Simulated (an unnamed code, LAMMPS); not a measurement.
# How settings change the result for amorphous polyacrylonitrile (as short chains C14N4H18) at 400 K (108 atoms), part 2 of 3

Aim: see how far forces, energy, pressure and gap of amorphous polyacrylonitrile (as short chains C14N4H18) at 400 K (108 atoms) move when the settings change, and what each change costs. A setting counts as converged where the r.m.s. difference of forces stays under 1 % of the r.m.s. force.

unnamed code; Kohn-Sham DFT, PBE+D4, PAW (set soft_2), plane waves.

The cell: 42 C, 12 N and 54 H. The network of contacts between molecules at the start is that of the classical potential that made the cell. The density was typed from a rule of thumb and may lie off the real one at this temperature. Only the Γ point is sampled in the main run, in a cell whose shortest periodic width is 10 Å.

So far. Step 7 (Functional LDA (no dispersion)): Forces differ from the reference by 246 meV/Å r.m.s., 20 % of their size; the pressure by -2.1 GPa and the gap by -0.24 eV. Step 8 (Dispersion D3(BJ)): Forces differ from the reference by 2.4 meV/Å r.m.s., 0.20 % of their size; the pressure by -0.099 GPa.

## Step 9: Charge +1 (smearing 0.025 eV, spin polarised)

One electron is taken out with the atoms held, which probes the frontier levels; spin is allowed. Besides, the occupations change to fermi-dirac smearing of 0.025 eV.

This step: Kohn-Sham DFT, PBE+D4, PAW (set soft_2), plane waves (unnamed code).

File input.yaml:

```yaml
crystal:
  lattice:
    - [10.45608, 0.0, 0.0]
    - [0.0, 10.45608, 0.0]
    - [0.0, 0.0, 10.45608]
  atoms:
    [... the 108 atom lines of step 3 ...]
total_charge: 1
kpoints:
  mp_grid: { grid: [1, 1, 1] }
hamiltonian:
  xc: pbe
  dispersion: d4
scf:
  occupations: { method: fermi_dirac, width: 0.025 }
  lower_state_search: "off"
output:
  forces: true
  stress: true
  populations: true
  dos:
    method: { smearing: { sigma: 0.15 } }
    de: 0.1
    projected: { site_lists: { C: [C], H: [H], "N": ["N"] } }
  eigenvalues: true
  write_density: true
  write_potential: true
  volumetric_format: npy
magnetization:
  spin_polarized: true
```

On the command line:

```
> dft run input.yaml --threads 4 --pin off --max-ram 8192MiB --backend cpu --events-out ev --progress --plain --runs-dir out
```

Elapsed: 38 s, on 4 threads of Arm Neoverse V2, shared host; peak memory 1.8 GiB.

The program notes that spin was on with no starting moments.

Keys that differ from the reference: magnetization.spin_polarized = true, scf.lower_state_search = "off", scf.occupations.method = "fermi_dirac", scf.occupations.width = 0.025 and total_charge = 1.

Forces differ from the reference by 145 meV/Å r.m.s., 12 % of their size. It took 3.3 times the reference's time (shared host, so rough). The charged cell sits on a uniform background, and 4 levels, counted over both spins, are partly filled, with a moment of 0.80 μB; smearing, self-interaction or a start without moments can each leave the charge so.

Read from the output:

```
free energy                             : -16001.6910 eV
free energy per atom                    : -148.1638 eV/atom
SCF cycles                              : 27
pressure                                : 4.122 GPa
r.m.s. force component                  : 1.187 eV/Å
longest force                           : 5.638 eV/Å
Fermi energy                            : -2.067 eV
levels partly filled by over 2 per cent : 4
total moment                            : 0.7958 μB
absolute moment                         : 0.8469 μB
spilling of the projection              : 0.01272
```

Length of the force by element and coordination:

```
element  coordination  atoms  mean length of the force (eV/Å)  spread   least  most
      C           all     42                             2.38    1.13   0.455  5.64
      C             2     12                             2.80    1.45   0.880  5.64
      C             4     30                             2.21   0.920   0.455  4.64
      H           all     54                             1.15   0.776  0.0976  3.48
      N           all     12                             1.77    1.38   0.232  4.53
```

Löwdin charges by element and coordination (they lack the spilled electrons, 0.033 e an atom on average):

```
element  coordination  atoms  mean charge (e)  spread   least     most
      C           all     42           -0.102   0.223  -0.445    0.239
      C             2     12            0.218  0.0162   0.186    0.239
      C             4     30           -0.231   0.111  -0.445  -0.0933
      H           all     54            0.206  0.0234   0.151    0.258
      N           all     12           -0.189   0.015  -0.203   -0.149
```

States in the cell by windows of 1 eV, zero at the Fermi level; the larger projections on atomic orbitals stand beside the total:

```
from (eV)  to (eV)  total up  total down   C p   N p  H s  C s  N s
      -17      -16       0.3         0.2   0.0   0.0  0.0  0.2  0.1
      -16      -15      11.7        11.8   2.7   2.3  0.7  9.3  8.2
      -15      -14       4.5         4.4   2.5   0.2  0.9  3.8  1.4
      -14      -13       4.4         4.5   2.5   0.1  1.1  4.6  0.5
      -13      -12       3.1         3.1   2.2   0.0  0.7  3.1  0.2
      -12      -11       2.0         2.0   1.1   0.0  0.8  2.0  0.0
      -11      -10       2.2         2.1   1.4   0.0  0.8  2.0  0.0
      -10       -9       4.3         4.3   3.0   0.0  1.8  3.6  0.1
       -9       -8       7.3         7.2   6.5   0.0  2.8  4.7  0.2
       -8       -7       2.2         2.4   1.8   0.0  1.2  1.5  0.0
       -7       -6       6.2         6.0   8.4   0.1  2.2  1.1  0.2
       -6       -5       7.2         7.2  10.1   0.2  2.4  1.2  0.2
       -5       -4       8.6         8.7  13.2   0.4  2.5  0.8  0.1
       -4       -3      10.0         9.9  13.5   1.1  4.0  0.7  0.3
       -3       -2      15.0        14.9  16.4   4.6  6.4  1.1  1.2
       -2       -1      27.9        27.7  23.1  19.1  7.6  0.6  4.5
       -1        0      23.6        23.6  22.8  15.8  6.9  0.4  0.9
        0        1       0.5         1.0   0.8   0.4  0.2  0.0  0.0
        1        5       0.0         0.0   0.0   0.0  0.0  0.0  0.0
```

The levels nearest the highest filled one (over half full), pooled over k-points and spins:

```
level less the highest filled one (eV)  occupation
                               -0.0773       0.994
                               -0.0706       0.992
                                -0.049        0.98
                               -0.0415       0.973
                                -0.017       0.932
                                     0       0.874
                                0.0751       0.257
                                  6.03           0
                                  6.05           0
                                  6.21           0
                                  6.22           0
                                  6.26           0
```

Spin density in the bc plane at fractional x = 0.441, with atoms of C and N and H within 0.2 Å of it.

Ten even steps from '0' (-0.05 × 1e-2 e/Å³) to '9' (1.63 × 1e-2 e/Å³), each cell a mean:
```
00000000000000000000000000000
00000000000000000000000000000
00000000000000000000000000000
00000000000000000000000000000
00000013310000000000000000000
00000139920000000000000000000
00000287410000000000000000000
00000264100000000000000000000
00000121000000001100000000000
00000000000000000000000000000
00000000000000012100000000000
00000000000000000000000000000
00110000000000000000000000000
00221110000000000000000000000
00011122111000000000000000000
00000012211000000000000000000
00000000000000000000000000000
00000000000000000000000000000
00000000000000000000000000000
00001220000000000000000000000
00001561000000002210000000000
00001331000000002310000000000
00000000000000000000000000000
00000000000000100000000000000
```
Columns run along b (10.5 Å), rows up along c (10.5 Å). Atoms in or near the plane, at fractional coordinates: C at (0.27, 0.36), C at (0.25, 0.23), N at (0.25, 0.74), H at (0.09, 0.44), C at (0.83, 0.87), H at (0.79, 0.13), H at (0.97, 0.25), H at (0.57, 0.10), H at (0.39, 0.98).

Electrostatic potential energy in the bc plane at fractional x = 0.441, with atoms of C and N and H within 0.2 Å of it. With pseudopotentials it is smooth inside the atoms' cores, unlike the true potential.

Values in eV, 13 rows by 16 columns, each cell a mean:
```
  5   6   6   6   6   2 -14  -2   0   3   4   4   0  -6   0   4
  5   5   6   6   6   6   5   3  -2   2   4   3 -16 -40 -16   4
  5   5   5  -9 -13   4   6   5   4   5   5   4  -1 -13  -1   5
  5   5   3 -29 -34   0   6   6   6   6   6   6   5   5   5   5
  6   5   3  -6  -4   4   6   6  -2 -10   4   6   6   6   6   6
  6   5   4   2   3   5   6   6 -10 -23   2   6   6   6   6   6
  4  -6   0   1   2   4   5   6   5   4   6   6   6   6   6   6
  3 -15  -5  -9 -22  -7   2   4   5   6   6   5   5   4   5   5
  4   4   2 -15 -37 -16   2   4   5   5   5   5   4   2   3   3
 -1   4   2 -24 -31  -3   4   4   5   5   5   4   4   2  -3 -24
  4   5   1 -27 -23   1   4   5   4   4   4   4  -3  -2   2   1
  5   6  -1 -29  -8   4   5   4  -4 -22   3   3 -16  -8   3   4
  4   6   6   5   5   3  -8   1   1   0   4   4   3   3   3   3
```
Columns run along b (10.5 Å; values clipped at the 3rd and 97th percentile), rows up along c (10.5 Å). Atoms in or near the plane, at fractional coordinates: C at (0.27, 0.36), C at (0.25, 0.23), N at (0.25, 0.74), H at (0.09, 0.44), C at (0.83, 0.87), H at (0.79, 0.13), H at (0.97, 0.25), H at (0.57, 0.10), H at (0.39, 0.98).

## Step 10: All settings compared

Differences are against the plane-wave reference (Kohn-Sham DFT, PBE+D4, PAW (set soft_2), plane waves), whose r.m.s. force component is 1.22 eV/Å. Energies are set beside the reference only for runs with its functional, potentials and electron count. Times are for 4 threads of Arm Neoverse V2, shared host. The reference's time includes grids, which some other runs skip.

```
                                          run  Δ force, r.m.s. (meV/Å)  share of r.m.s. force (%)  Δ energy (meV/atom)  Δ pressure (GPa)  Δ gap (eV)  cycles   time  host memory (GiB)
                                    reference                        -                          -                    -                 -           -      10   12 s                1.1
                           functional RPBE+D4                     91.4                       7.48                    -             0.510      0.0993      11   13 s                1.1
                                 k-mesh 2×2×2                     3.60                      0.294               -0.119            -0.003     -0.0446      10   85 s                5.8
                     support functions medium                     6.49                      0.531                -3.70           -0.0317     -2.0e-4      14   75 s                1.8
               functional LDA (no dispersion)                      246                       20.1                    -             -2.12      -0.245      11  9.3 s                1.0
                            dispersion D3(BJ)                     2.43                      0.199                    -           -0.0993           0      10  9.2 s                1.1
charge +1 (smearing 0.025 eV, spin polarised)                      145                       11.9                    -                 -           -      27   38 s                1.8
```

## Step 11: What the reference run shows

With the settings judged, the reference run is read for its physics.

Neighbours are counted within 1.34 Å (H-C), 1.85 Å (C-C), 1.62 Å (C-N).

Length of the force by element and coordination:

```
element  coordination  atoms  mean length of the force (eV/Å)  spread  least  most
      C           all     42                             2.48    1.18  0.191  6.04
      C             2     12                             2.86    1.52   1.01  6.04
      C             4     30                             2.33   0.969  0.191  4.63
      H           all     54                             1.17   0.770  0.101  3.44
      N           all     12                             1.85    1.31  0.317  4.31
```

Löwdin charges by element and coordination (they lack the spilled electrons, 0.033 e an atom on average):

```
element  coordination  atoms  mean charge (e)  spread   least    most
      C           all     42           -0.113   0.221  -0.455   0.217
      C             2     12            0.204  0.0104   0.182   0.217
      C             4     30           -0.240   0.111  -0.455  -0.102
      H           all     54            0.200  0.0233   0.142   0.243
      N           all     12           -0.209  0.0116  -0.227  -0.187
```

Density of states as counts of states in windows of 1 eV (from the Fermi level), total and the larger projections:

```
from (eV)  to (eV)  total   C p   N p  H s  C s  N s
      -18      -17    0.0   0.0   0.0  0.0  0.0  0.0
      -17      -16    6.7   0.7   0.6  0.3  2.8  2.2
      -16      -15   17.5   2.1   1.7  0.5  6.8  6.2
      -15      -14   10.0   2.8   0.3  1.0  4.3  1.5
      -14      -13    7.8   2.2   0.0  1.0  4.1  0.4
      -13      -12    6.0   2.1   0.0  0.7  2.9  0.2
      -12      -11    5.2   1.4   0.0  1.0  2.6  0.0
      -11      -10    6.4   2.2   0.0  1.2  2.8  0.0
      -10       -9    9.2   3.7   0.0  1.8  3.4  0.1
       -9       -8   10.4   4.6   0.0  2.1  3.4  0.1
       -8       -7    5.3   2.3   0.0  1.3  1.6  0.1
       -7       -6   16.3  11.3   0.2  2.8  1.5  0.2
       -6       -5   13.1   9.5   0.2  2.1  0.9  0.1
       -5       -4   16.7  12.4   0.5  2.6  0.8  0.1
       -4       -3   23.0  15.0   1.7  4.8  0.9  0.4
       -3       -2   33.3  17.6   5.7  7.2  1.0  1.4
       -2       -1   57.6  23.6  21.1  7.2  0.6  4.4
       -1        0   35.8  17.7  12.0  5.1  0.3  0.5
        0        1    1.6   0.8   0.3  0.4  0.0  0.0
        1        5    0.0   0.0   0.0  0.0  0.0  0.0
```

With fixed occupations the program's Fermi level is the highest filled level; weight inside the gap is the broadening of levels at its edges.

The levels nearest the highest filled one (over half full), pooled over k-points and spins:

```
level less the highest filled one (eV)  occupation
                                -0.490           2
                                -0.470           2
                                -0.403           2
                                -0.303           2
                                -0.173           2
                                     0           2
                                  5.79           0
                                  5.82           0
                                  5.89           0
                                  5.93           0
                                  6.02           0
                                  6.11           0
```

Valence density in the bc plane at fractional x = 0.441, with atoms of C and N and H within 0.2 Å of it. It is the smooth field of the valence electrons, not physical close to the nuclei.

Ten steps, logarithmic in the rise over the least value, from '0' (0.0 e/Å³) to '9' (3.6 e/Å³), each cell a mean:
```
10000000125776543210012343221
00000000013555554210124676421
00000011111234554210136787631
00001233321112343100135787631
00012467642101111000124676531
00013699963100000000012344310
00024799963100111110001111110
00024688753101244431000000000
10013566532012467753100000001
11012344321013589863100000011
11112222110012578753100000011
12333322110001345432000000011
24665544332100112210000000001
24776666654310000000000111101
13455678876521000000001233211
21223578886421000000001344432
32112578875310000000001345565
52113578864200000000001345677
42124688763100000000113444566
21125788752101123211135654333
10135898642101346532247864211
11135787531112468742236753221
21123565322333456642123332222
11001222224665444321011222222
```
Columns run along b (10.5 Å), rows up along c (10.5 Å). Atoms in or near the plane, at fractional coordinates: C at (0.27, 0.36), C at (0.25, 0.23), N at (0.25, 0.74), H at (0.09, 0.44), C at (0.83, 0.87), H at (0.79, 0.13), H at (0.97, 0.25), H at (0.57, 0.10), H at (0.39, 0.98).

(Continued in part 3 of 3.)

[Logs are printed without paths, hosts, clocks, repeated set-up lines and the standing remarks that a program may print on its own settings, such as how far it seeks lower states.]

[Hosts, paths, dates, database ids (printed as entryN), source tags and the programs' standing remarks are cut or masked in the printed files.]
